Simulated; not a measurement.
# A thicker film of BaCeO3 (001), CeO2 faces from two thinner ones

In a field along its normal an insulating film takes a dipole p. Written as a length, p/(ε₀AE), it should grow by 1 − 1/ε for each ångström added.

How it was computed: unnamed code, plane waves with PAW datasets (the program's set soft_2), PBEsol; perovskite films relaxed at a bulk in-plane lattice constant near the measured one, then held in weak fields of both signs with a dipole correction (A is the cell's area, E the outer field).

| run | distance between the outer atoms (Å) | p/(ε₀AE) (Å) |
| --- | --- | --- |
| 2 units | 8.627 | 9.250 |
| 3 units | 13.027 | 12.837 |
| 5 units | 21.823 | ? |

Q: Estimate the withheld value from the rows shown.

Two rows fix a line: slope = (12.837 − 9.250) / (13.027 − 8.627) = 0.8152, intercept 2.2173. That slope means ε = 1/(1 − 0.8152) = 5.41. At 21.823 it gives 0.8152 × 21.823 + 2.2173 = 20.007 Å, beyond the rows fitted. Rounding of the rows alone allows about ±0.005 Å there; two rows can't show whether the line holds.

The run itself gives 20.005 Å: a miss of −0.002 Å, or 0.0 % of the value. The length is met to within 1 %, though ε is more sensitive than the length: the two thickest films give ε = 5.40.

**Limits.** This is the electronic response alone. A unit is one step of the cut along the normal (a plane, a pair of planes or a cell), and the layers relax along it, away from their bulk spacing where the functional's lattice constant differs from the one held.

Measured cost of this study's runs, whether or not they are used above (PBEsol, k-mesh 6×6×1, cutoff 420 eV), all on 4 threads of Arm Neoverse V1, shared host:

| run | formula | atoms | runs | wall time |
| --- | --- | --- | --- | --- |
| relaxation of atoms | Ba2Ce3O8 | 13 | 3 | 77 s to 2.3 min each |
| SCF | Ba2Ce3O8 | 13 | 2 | 27 s each |
| relaxation of atoms | Ba3Ce4O11 | 18 | 1 | 3.9 min |
| SCF | Ba3Ce4O11 | 18 | 2 | 53 s each |
| relaxation of atoms and DOS | Ba5Ce6O17 | 28 | 1 | 11 min |
| SCF | Ba5Ce6O17 | 28 | 2 | 2.1 min each |
| relaxation of atoms | Ba5Ce6O17 | 28 | 2 | 8.4 min each |
